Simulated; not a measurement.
## free-standing square Ni monolayer: which magnetic order is lowest

Wanted: the moments of free-standing square Ni monolayer and the energy of each order that was tried.

Main program and level: unnamed code; PBE; plane-wave spin-polarised DFT, collinear, PAW, relaxation of atoms; PAW set soft_1.

### Step 1. Starting point

The cell holds 1 atom: 1 Ni. Its edges and angles: a = 2.480 Å, b = 2.480 Å, c = 14.000 Å, α = 90.0°, β = 90.0°, γ = 90.0°. model lattice. Vacuum lies along c.

### Step 2. Coarse relaxation

input.yaml

```yaml
crystal:
  lattice:
    - [2.48, 0.0, 0.0]
    - [0.0, 2.48, 0.0]
    - [0.0, 0.0, 14.0]
  atoms:
    - { symbol: Ni, position: [0.0, 0.0, 0.5], spin: 1.0 }
magnetization:
  spin_polarized: true
kpoints:
  mp_grid: { grid: [12, 12, 1] }
hamiltonian:
  xc: pbe
  pseudopotentials: { kind: paw, paw: { folder: soft_1 } }
scf:
  occupations: { method: fermi_dirac, width: 0.15 }
  lower_state_search: "off"
relax:
  adjacent_minimum: "off"
  f_tol: 0.05
  max_steps: 40
```

Command:

```
$ dft run input.yaml --threads 4 --pin off --max-ram 8192MiB --backend cpu --events-out ev --progress --plain --runs-dir out
```

Numbers of over 12 decimals in the logs are rounded to 6 here.

Log:

```text
Engine: dft, aarch64-unknown-linux-gnu
Pseudopotentials: kind: paw
Pseudopotential: Ni, paw, valence charge 18, recommended cutoff 420 eV (normal), soft_1/Ni.paw
Functional definition: PBE
  parameter kappa = 0.804
  parameter beta = 0.066725
  exchange = pbe_x(kappa = kappa, mu = beta*pi^2/3)
  correlation = pbe_c(beta = beta)
Crystal: 1 atoms, lattice volume = 86.106 Å³
Basis set: ecut = 420 eV, 1671 PW (Γ), exchange–correlation on 36×36×192 points (8 copies of the dense FFT grid, shifted against one another)
Bands: 14, of which v1, the nominal top of the filled ones, is band 9 counted from 1 (8 counted from 0)
Symmetry: 16 space group operations
Space group: P4/mmm (ITA 123), of the structure as read, at distance tolerance 4.4e-5 Å
Magnetic group: BNS 123.339 (UNI 999), of the structure as read, at distance tolerance 4.4e-5 Å
k-points: 28 of 144
Non-local potential: Ni, projectors of the file, l = 0: 3, l = 1: 2, l = 2: 3, l = 3: 1
PAW form: soft (Blöchl's): semilocal exchange-correlation on the pseudo side does not see the compensation charge
PAW one-centre angular grid: Ni, 590 points (default); XC on 64 Gauss nodes
Initial density: superposition of atomic densities (neutral atoms: chi_scale 0, normalization atom)
Starting moments: Σ|m| = 1 μB on 1 of 1 site
Initial wavefunctions: pseudopotential atomic-orbital guess
Functional: x = pbe(κ = 0.804, μ = 0.219515), c = pbe(β = 0.066725)
SCF iter   1: F=—  HF=-5838.816191 eV  |F-HF|=—  |Δ(HF+E_count)|=         —  Δρ=5.57e-2 (↑3.17e-2 ↓5.57e-2)  dr2=4.83e0  dr2_m=1.27e-1  M=0.671 μB ∫|m|=0.677 μB  β_m=0.30  ethr=3.10e-3  ⟨swp⟩=5.5  Hψ=4264  notcnv=0
preconditioner: auto → LDOS  [metal: Δε(μ)=0.018 eV  Ē_g=9.953 eV  σ=0.150 eV  W_gap=0.03  n_scr=8 (ndim 8)  ℏωp=12.7 eV  f_vac=0.703  D(μ)=2.58/eV (n_scr^D=10)]
spin=Collinear: LDOS preconditioning applied to the charge; magnetization (m = ρ↑ − ρ↓) channel mixes plain (no charge-response kernel on spin).
SCF iter   2: F=—  HF=-5838.189757 eV  |F-HF|=—  |Δ(HF+E_count)|=   6.26e-1  Δρ=1.33e-2 (↑1.33e-2 ↓1.15e-2)  dr2=6.98e-1  dr2_m=3.86e-3  M=0.846 μB ∫|m|=0.859 μB  β_m=1.00  ethr=3.10e-3  ⟨swp⟩=2.1  Hψ=1792  notcnv=0  defer=12
SCF iter   3: F=—  HF=-5838.076286 eV  |F-HF|=—  |Δ(HF+E_count)|=   1.13e-1  Δρ=9.51e-3 (↑9.51e-3 ↓4.50e-3)  dr2=2.47e-1  dr2_m=8.52e-3  M=0.876 μB ∫|m|=0.912 μB  β_m=1.00  ethr=3.10e-3  ⟨swp⟩=2.1  Hψ=1132  notcnv=0  defer=11
SCF iter   4: F=—  HF=-5838.021375 eV  |F-HF|=—  |Δ(HF+E_count)|=   5.49e-2  Δρ=5.92e-3 (↑2.58e-3 ↓5.92e-3)  dr2=1.16e-2  dr2_m=1.08e-2  M=0.921 μB ∫|m|=0.977 μB  β_m=1.00  ethr=1.37e-3  ⟨swp⟩=3.4  Hψ=1369  notcnv=0  defer=11
SCF iter   5: F=—  HF=-5838.032614 eV  |F-HF|=—  |Δ(HF+E_count)|=   1.12e-2  Δρ=1.94e-3 (↑1.12e-3 ↓1.94e-3)  dr2=2.80e-3  dr2_m=4.62e-4  M=0.923 μB ∫|m|=0.986 μB  β_m=1.00  ethr=6.45e-5  ⟨swp⟩=2.1  Hψ=1340  notcnv=0  defer=10
SCF iter   6: F=—  HF=-5838.045058 eV  |F-HF|=—  |Δ(HF+E_count)|=   1.24e-2  Δρ=5.68e-4 (↑5.68e-4 ↓5.46e-4)  dr2=8.55e-5  dr2_m=1.59e-4  M=0.926 μB ∫|m|=0.992 μB  β_m=0.30  ethr=1.56e-5  ⟨swp⟩=2.1  Hψ=1365  notcnv=0  defer=10
Mixer restart at iter 6: flushing history
spin-set hold released at iteration 6 (site moments contracting): the magnetisation degrees of freedom join the quasi-Newton model from the next iteration; the mixer history was flushed
SCF iter   7: F=—  HF=-5838.048654 eV  |F-HF|=—  |Δ(HF+E_count)|=   3.60e-3  Δρ=9.80e-4 (↑5.71e-4 ↓9.80e-4)  dr2=1.21e-4  dr2_m=4.38e-4  M=0.931 μB ∫|m|=0.999 μB  β_m=0.57  ethr=4.75e-7  ⟨swp⟩=2.0  Hψ=1389  notcnv=0  defer=10
SCF iter   8: F=—  HF=-5838.053252 eV  |F-HF|=—  |Δ(HF+E_count)|=   4.60e-3  Δρ=1.22e-3 (↑1.22e-3 ↓6.04e-4)  dr2=1.02e-3  dr2_m=2.28e-4  M=0.939 μB ∫|m|=1.015 μB  β_m=0.63  ethr=4.75e-7  ⟨swp⟩=2.4  Hψ=1359  notcnv=0  defer=10
SCF iter   9: F=—  HF=-5838.053411 eV  |F-HF|=—  |Δ(HF+E_count)|=   1.59e-4  Δρ=1.08e-3 (↑9.46e-5 ↓1.08e-3)  dr2=5.31e-4  dr2_m=2.37e-4  M=0.946 μB ∫|m|=1.027 μB  β_m=0.73  ethr=4.75e-7  ⟨swp⟩=2.3  Hψ=1534  notcnv=0  defer=10
SCF iter  10: F=—  HF=-5838.053425 eV  |F-HF|=—  |Δ(HF+E_count)|=   1.34e-5  Δρ=4.59e-4 (↑6.93e-5 ↓4.59e-4)  dr2=8.44e-5  dr2_m=4.83e-5  M=0.945 μB ∫|m|=1.027 μB  β_m=0.66  ethr=4.75e-7  ⟨swp⟩=2.1  Hψ=1233  notcnv=0  defer=10
SCF iter  11: F=—  HF=-5838.053431 eV  |F-HF|=—  |Δ(HF+E_count)|=   6.36e-6  Δρ=1.24e-4 (↑1.15e-5 ↓1.24e-4)  dr2=5.58e-6  dr2_m=3.48e-6  M=0.945 μB ∫|m|=1.027 μB  β_m=0.83  ethr=4.69e-7  ⟨swp⟩=1.7  Hψ=923  notcnv=0  defer=10
SCF iter  12: F=—  HF=-5838.053434 eV  |F-HF|=—  |Δ(HF+E_count)|=   3.25e-6  Δρ=3.25e-5 (↑3.14e-6 ↓3.25e-5)  dr2=1.41e-7  dr2_m=2.36e-7  M=0.945 μB ∫|m|=1.028 μB  β_m=0.92  ethr=3.10e-8  ⟨swp⟩=2.2  Hψ=1052  notcnv=0  defer=9
iter 13 did not close the SCF: its close was put off for a magnetic moment that had not settled (scf_convergence_deferred on its scf_iter line)
SCF iter  13: F=-5838.053435 eV  HF=-5838.053435 eV  |F-HF|=3.07e-8  |Δ(HF+E_count)|=   1.07e-6  Δρ=5.57e-6 (↑1.38e-6 ↓5.57e-6)  dr2=4.64e-9  dr2_m=6.96e-9  M=0.945 μB ∫|m|=1.028 μB  β_m=0.96  ethr=5.56e-10  ⟨swp⟩=4.8  Hψ=2565  notcnv=0
SCF iter  14: F=-5838.053435 eV  HF=-5838.053435 eV  |F-HF|=9.28e-11  |Δ(HF+E_count)|=   4.09e-8  Δρ=1.47e-6 (↑4.71e-7 ↓1.47e-6)  dr2=1.09e-9  dr2_m=3.52e-10  M=0.945 μB ∫|m|=1.028 μB  ethr=2.58e-11  ⟨swp⟩=1.8  Hψ=2372  notcnv=0
SCF 1 converged in 14 iterations: F = -5838.053435 eV  dr2 = 1.09e-9
[...]
relax step   1: F+E_penalty+E_count = -5838.05343545 eV  Δ(F+E_penalty+E_count) = +0.000e0 eV  max|allowed force component| = 0.000e0 eV/Å  Δτ_max = 0.0000 Å  (14 SCF iters, accepted)
SCF converged after 14 iterations
Magnetization: 0.9446 μB (9.4723 up, 8.5277 down)
Absolute magnetization: 1.0276 μB (∫|ρ↑−ρ↓|, with the PAW one-centre terms)
Spin contamination: 0.0164 ħ² per cell (⟨S²⟩ above its minimum at these occupations)
Per-site moments (μB) at R_I (Å): [(0.978495, 1.023000)]
Free energy (F): -5838.053435 eV
Harris-Foulkes:  -5838.053435 eV  (|F-HF|=9.28e-11)
Internal energy: -5837.862286 eV  (E = F + TS)
E sigma→0 (E₀):  -5837.957861 eV
Entropy (-TS):   -0.191149 eV (-191.149 meV/atom)
Fermi energy:    -2.042740 eV
--- Per-component energies (eV) ---
  E_band       = -635.243453
  E_kinetic    = 334.974669
  E_local      = -12253.676964  (includes V_loc(G=0)·N_el)
  E_nonlocal   = -112.479803
  E_hartree    = 6072.349121
  E_xc         = -108.974798
  E_vxc        = -140.245193  (∫ρ·V_xc dr)
  E_paw        = -1661.960570  (= ΣΔE_a)
  E_vpaw       = -608.517340  (= ΣTr[D̂ρ^β])
  E_aug_tail   = 0.000893  (compensation charges beyond the density's cutoff)
  E_ewald      = 1891.905166
  E_smearing   = -0.191149  (= −TS)
  E_closure    = -0.000000  (closes the sum)
  Σ components = -5838.053435   (vs F -5838.053435, Δ=0.00e0)
--- Forces (eV/Å), atoms counted from 1 ---
  atom   1  Ni    -0.00000000     0.00000000     0.00000000
  max |Σ_I F_I| component: 2.87e-27 eV/Å
--- Relaxed structure (1 steps of the walk, 1 accepted, 0 SCFs on fresh bases) ---
  F+E_penalty+E_count = -5838.05343545 eV   max|allowed force component| = 0.000e0 eV/Å
  atoms:
    - { symbol: Ni, position: [0.0, 0.0, 0.500000] }
```

The job ended after 2.1 s (4 threads of Arm Neoverse V1, shared host; peak memory 0.34 GiB).

The forces vanish from the start, and no atom moves.

### Step 3. Relaxing the structure

Against step 2, at the same geometry, the k-mesh and the force threshold change.

input.yaml, as its differences from that of step 2:

```diff
@@ -10,3 +10,3 @@
 kpoints:
-  mp_grid: { grid: [12, 12, 1] }
+  mp_grid: { grid: [18, 18, 1] }
 hamiltonian:
@@ -19,3 +19,3 @@
   adjacent_minimum: "off"
-  f_tol: 0.05
-  max_steps: 40
+  f_tol: 0.01
+  max_steps: 60
```

Log:

```text
[...]
Crystal: 1 atoms, lattice volume = 86.106 Å³
Basis set: ecut = 420 eV, 1671 PW (Γ), exchange–correlation on 36×36×192 points (8 copies of the dense FFT grid, shifted against one another)
Bands: 14, of which v1, the nominal top of the filled ones, is band 9 counted from 1 (8 counted from 0)
Symmetry: 16 space group operations
[...]
k-points: 55 of 324
[...]
Starting moments: Σ|m| = 1 μB on 1 of 1 site
[...]
SCF iter   1: F=—  HF=-5838.817398 eV  |F-HF|=—  |Δ(HF+E_count)|=         —  Δρ=5.53e-2 (↑3.17e-2 ↓5.53e-2)  dr2=4.80e0  dr2_m=1.23e-1  M=0.675 μB ∫|m|=0.681 μB  β_m=0.30  ethr=3.10e-3  ⟨swp⟩=5.4  Hψ=8394  notcnv=0
[...]
SCF iter  14: F=-5838.051434 eV  HF=-5838.051434 eV  |F-HF|=1.92e-9  |Δ(HF+E_count)|=   8.95e-8  Δρ=1.72e-6 (↑7.08e-7 ↓1.72e-6)  dr2=1.65e-9  dr2_m=4.35e-10  M=0.965 μB ∫|m|=1.038 μB  ethr=1.84e-10  ⟨swp⟩=2.2  Hψ=5077  notcnv=0
SCF 1 converged in 14 iterations: F = -5838.051434 eV  dr2 = 1.65e-9
[...]
relax step   1: F+E_penalty+E_count = -5838.05143416 eV  Δ(F+E_penalty+E_count) = +0.000e0 eV  max|allowed force component| = 0.000e0 eV/Å  Δτ_max = 0.0000 Å  (14 SCF iters, accepted)
SCF converged after 14 iterations
Magnetization: 0.9654 μB (9.4827 up, 8.5173 down)
Absolute magnetization: 1.0384 μB (∫|ρ↑−ρ↓|, with the PAW one-centre terms)
[...]
Per-site moments (μB) at R_I (Å): [(0.993317, 1.023000)]
Free energy (F): -5838.051434 eV
[...]
Internal energy: -5837.856833 eV  (E = F + TS)
E sigma→0 (E₀):  -5837.954134 eV
Entropy (-TS):   -0.194601 eV (-194.601 meV/atom)
Fermi energy:    -2.061579 eV
[...]
--- Relaxed structure (1 steps of the walk, 1 accepted, 0 SCFs on fresh bases) ---
  F+E_penalty+E_count = -5838.05143416 eV   max|allowed force component| = 0.000e0 eV/Å
  atoms:
    - { symbol: Ni, position: [0.0, 0.0, 0.500000] }
```

Elapsed: 2.7 s, on 4 threads; peak memory 0.4 GiB.

The forces vanish from the start, and no atom moves.

### Step 4. Run 1 (ferro +)

The density is converged from the given moments; the state reached depends on that start.

All moments start parallel, the simplest order.

input.yaml, as its differences from that of step 3:

```diff
@@ -17,5 +17,6 @@
   lower_state_search: "off"
-relax:
-  adjacent_minimum: "off"
-  f_tol: 0.01
-  max_steps: 60
+checkpoint:
+  write: ground.run
+  compress: false
+  write_wavefunctions: false
+  write_every: 100000
```

Log:

```text
[...]
Crystal: 1 atoms, lattice volume = 86.106 Å³
Basis set: ecut = 420 eV, 1671 PW (Γ)
Bands: 14, of which v1, the nominal top of the filled ones, is band 9 counted from 1 (8 counted from 0)
Symmetry: 16 space group operations
[...]
k-points: 55 of 324
[...]
Starting moments: Σ|m| = 1 μB on 1 of 1 site
[...]
SCF iter   1: F=—  HF=-5838.817388 eV  |F-HF|=—  |Δ(HF+E_count)|=         —  Δρ=5.53e-2 (↑3.17e-2 ↓5.53e-2)  dr2=4.80e0  dr2_m=1.23e-1  M=0.675 μB ∫|m|=0.681 μB  β_m=0.30  ethr=3.10e-3  ⟨swp⟩=5.4  Hψ=8394  notcnv=0
[...]
SCF iter  15: F=-5838.051426 eV  HF=-5838.051426 eV  |F-HF|=1.27e-11  |Δ(HF+E_count)|=   2.93e-9  Δρ=2.96e-7 (↑8.33e-8 ↓2.96e-7)  dr2=3.16e-11  dr2_m=1.68e-11  M=0.965 μB ∫|m|=1.038 μB  ethr=5.62e-12  ⟨swp⟩=1.2  Hψ=4571  notcnv=0
SCF 1 converged in 15 iterations: F = -5838.051426 eV  dr2 = 3.16e-11
[...]
SCF converged after 15 iterations
an eigenvalue changed by more than its tolerance at an iteration that met the thresholds in force, so the SCF went on 1 time: the last check found none over its tolerance
Magnetization: 0.9654 μB (9.4827 up, 8.5173 down)
Absolute magnetization: 1.0384 μB (∫|ρ↑−ρ↓|, with the PAW one-centre terms)
[...]
Per-site moments (μB) at R_I (Å): [(0.993320, 1.023000)]
Free energy (F): -5838.051426 eV
[...]
Internal energy: -5837.856827 eV  (E = F + TS)
E sigma→0 (E₀):  -5837.954126 eV
Entropy (-TS):   -0.194599 eV (-194.599 meV/atom)
Fermi energy:    -2.061535 eV
[...]
```

It took 3 s on 4 threads; peak memory 0.38 GiB; 11 s of CPU time.

Site moment by atom:

| atom | site moment (μB) |
| --- | --- |
| Ni1 | 0.993 |

The run ends ferromagnetic, with moments up to 0.993 μB.

### Step 5. Order 2, typed as antiferro q=(1/2,1/2,0) +−

Wavevectors q are in fractions of the reciprocal vectors of the first cell as typed.

Now an order with opposed moments, at the same cutoff and smearing.

The cell is doubled to 2 atoms to hold this order.

input.yaml, the sections that differ from step 4:

```yaml
crystal:
  lattice:
    - [4.96, 0.0, 0.0]
    - [2.48, 2.48, 0.0]
    - [0.0, 0.0, 14.0]
  atoms:
    - { symbol: Ni, position: [0.0, 0.0, 0.5], spin: 1.0 }
    - { symbol: Ni, position: [0.5, 0.0, 0.5], spin: -1.0 }
kpoints:
  mp_grid: { grid: [9, 18, 1] }
# magnetization, hamiltonian, scf, checkpoint: as in step 4
```

Log:

```text
band count auto-derived: 24 (N_el = 36.0; filled up to band 18; 23 by the electrons, moments and atoms)
[...]
Crystal: 2 atoms, lattice volume = 172.211 Å³
Basis set: ecut = 420 eV, 3379 PW (Γ)
Bands: 24, of which v1, the nominal top of the filled ones, is band 18 counted from 1 (17 counted from 0)
Symmetry: 16 space group operations
[...]
k-points: 30 of 162
[...]
Starting moments: Σ|m| = 2 μB on 2 of 2 sites
Starting magnetic order: antiferromagnet; a translation exchanges its spin sublattices: spin-degenerate at every k-point
[...]
SCF iter   1: F=—  HF=-11677.483600 eV  |F-HF|=—  |Δ(HF+E_count)|=         —  Δρ=5.14e-2 (↑5.14e-2 ↓5.14e-2)  dr2=1.05e1  dr2_m=9.23e-1  M=0.000 μB ∫|m|=0.977 μB  β_m=0.30  ethr=3.10e-3  ⟨swp⟩=6.2  Hψ=3453  notcnv=0
[...]
SCF iter  23: F=-11675.933323 eV  HF=-11675.933323 eV  |F-HF|=3.09e-11  |Δ(HF+E_count)|=  2.69e-10  Δρ=8.31e-8 (↑8.27e-8 ↓8.31e-8)  dr2=2.57e-11  dr2_m=6.30e-13  M=0.000 μB ∫|m|=0.000 μB  ethr=1.00e-12  ⟨swp⟩=1.0  Hψ=1879  notcnv=0
WARN: the starting moments were not kept: the SCF closed with an absolute magnetisation of 1.8e-5 μB, where they sum to 2 μB in size (2 sites). That is at most 0.1 of that sum. Measured as dr2_m measures the in/out step, that magnetisation stands 3.4e-10 eV from none, at or under the dr2_threshold of 1.0e-7 eV: it is no larger than a step whose dr2_m would equal this threshold. The system may hold no moment; this SCF [...]
SCF 1 converged in 23 iterations: F = -11675.933323 eV  dr2 = 2.57e-11
[...]
SCF converged after 23 iterations
Magnetization: 0.0000 μB (18.0000 up, 18.0000 down)
Absolute magnetization: 0.0000 μB (∫|ρ↑−ρ↓|, with the PAW one-centre terms)
[...]
Per-site moments (μB) at R_I (Å): [(-8.344043061123613e-6, 1.023000), (8.344043061123613e-6, 1.023000)]
Free energy (F): -11675.933323 eV
[...]
Internal energy: -11675.379782 eV  (E = F + TS)
E sigma→0 (E₀):  -11675.656553 eV
Entropy (-TS):   -0.553541 eV (-276.771 meV/atom)
Fermi energy:    -2.211889 eV
[...]
```

Wall time 3.6 s (4 threads); peak memory 0.52 GiB; 13 s of CPU time.

The site moment vanishes on all atoms.

The run ends non-magnetic by the rule used here (no moment over 0.15 μB; the largest is 0.000), 84.8 meV an atom above the first run in free energy.

### Step 6. Order 3, typed as antiferro q=(0,1/2,0) +−

A self-consistent run from these starting moments shows which magnetic state they lead to.

This order needs a doubled cell of 2 atoms.

This run holds the same structure in another cell (a 4.960 → 2.480 Å, b 3.507 → 4.960 Å, γ 45.0 → 90.0°).

input.yaml, the sections that differ from step 5:

```yaml
crystal:
  lattice:
    - [2.48, 0.0, 0.0]
    - [0.0, 4.96, 0.0]
    - [0.0, 0.0, 14.0]
  atoms:
    - { symbol: Ni, position: [0.0, 0.0, 0.5], spin: 1.0 }
    - { symbol: Ni, position: [0.0, 0.5, 0.5], spin: -1.0 }
kpoints:
  mp_grid: { grid: [18, 9, 1] }
# magnetization, hamiltonian, scf, checkpoint: as in step 5
```

Log:

```text
[...]
Crystal: 2 atoms, lattice volume = 172.211 Å³
Basis set: ecut = 420 eV, 3367 PW (Γ)
Bands: 24, of which v1, the nominal top of the filled ones, is band 18 counted from 1 (17 counted from 0)
Symmetry: 8 space group operations
[...]
k-points: 50 of 162
[...]
Starting moments: Σ|m| = 2 μB on 2 of 2 sites
[...]
Magnetization: 0.0000 μB (18.0000 up, 18.0000 down)
Absolute magnetization: 1.4409 μB (∫|ρ↑−ρ↓|, with the PAW one-centre terms)
[...]
Per-site moments (μB) at R_I (Å): [(0.698804, 1.023000), (-0.698804, 1.023000)]
Free energy (F): -11675.978428 eV
[...]
Internal energy: -11675.495077 eV  (E = F + TS)
E sigma→0 (E₀):  -11675.736752 eV
Entropy (-TS):   -0.483351 eV (-241.675 meV/atom)
Fermi energy:    -2.113972 eV
[...]
[key lines of the parts left out:]
SCF converged after 16 iterations
```

It took 5 s on 4 threads; peak memory 0.57 GiB; 19 s of CPU time.

Site moment by atom:

| atom | site moment (μB) |
| --- | --- |
| Ni1 | 0.699 |
| Ni2 | -0.699 |

The run ends antiferromagnetic, with moments up to 0.699 μB, 62.2 meV an atom above the first run in free energy.

### Step 7. The states side by side

Lowest of the starts tried; no proof of the ground state; «order kept» is no where a typed moment turned over or fell under 0.15 μB. Ranking, by row:

| typed order | final state | order kept | energy over the lowest (meV an atom) | energy (meV a magnetic atom) | largest moment (μB) | net moment (μB a cell) | atoms |
| --- | --- | --- | --- | --- | --- | --- | --- |
| ferro + | ferromagnetic | yes | 0 | 0 | 0.993 | 0.965 | 1 |
| antiferro q=(0,1/2,0) +- | antiferromagnetic | yes | 62.21 | 62.21 | 0.699 | 0 | 2 |
| antiferro q=(1/2,1/2,0) +- | non-magnetic | no | 84.76 | 84.76 | 0 | 0 | 2 |

### Step 8. Outcome

| Item | Value |
| --- | --- |
| lowest state found | ferromagnetic (typed ferro +) |
| largest site moment in that state | 0.993 μB |
| net moment a cell in that state | 0.97 μB |
| next state | antiferromagnetic, 62.2 meV a magnetic atom higher |

Of the runs that finished, the ferromagnetic state from the start «ferro +» lies lowest, with moments up to 0.993 μB, 62 meV a magnetic atom below the next, an antiferromagnetic state. 1 of 3 starts lost or turned typed moments, so their energies belong to the state reached, not the one typed. These are free energies at a smearing of 0.15 eV; extrapolated to zero width the step to the next state is 85.8 meV a magnetic atom.

To bear in mind: Only free energies at a smearing of 0.15 eV are compared; with states at the Fermi level the differences shift at zero width. Only 3 distinct collinear end states were compared; further patterns, canted and longer-period orders are not in the ranking. The program's own search for lower states was off in the run that this rests on.

[Logs and program files are shortened in this print: banners, set-up blocks, solver, clock and traceback lines can be left out without a mark of their own.]

[Logs are printed without paths, hosts, clocks, repeated set-up lines and the standing remarks that a program may print on its own settings, such as how far it seeks lower states.]

[Hosts, paths, dates, database ids (printed as entryN), source tags and the programs' standing remarks are cut or masked in the printed files.]

[Where a cell is said to come from a database of computed structures, the database is the Materials Project.]
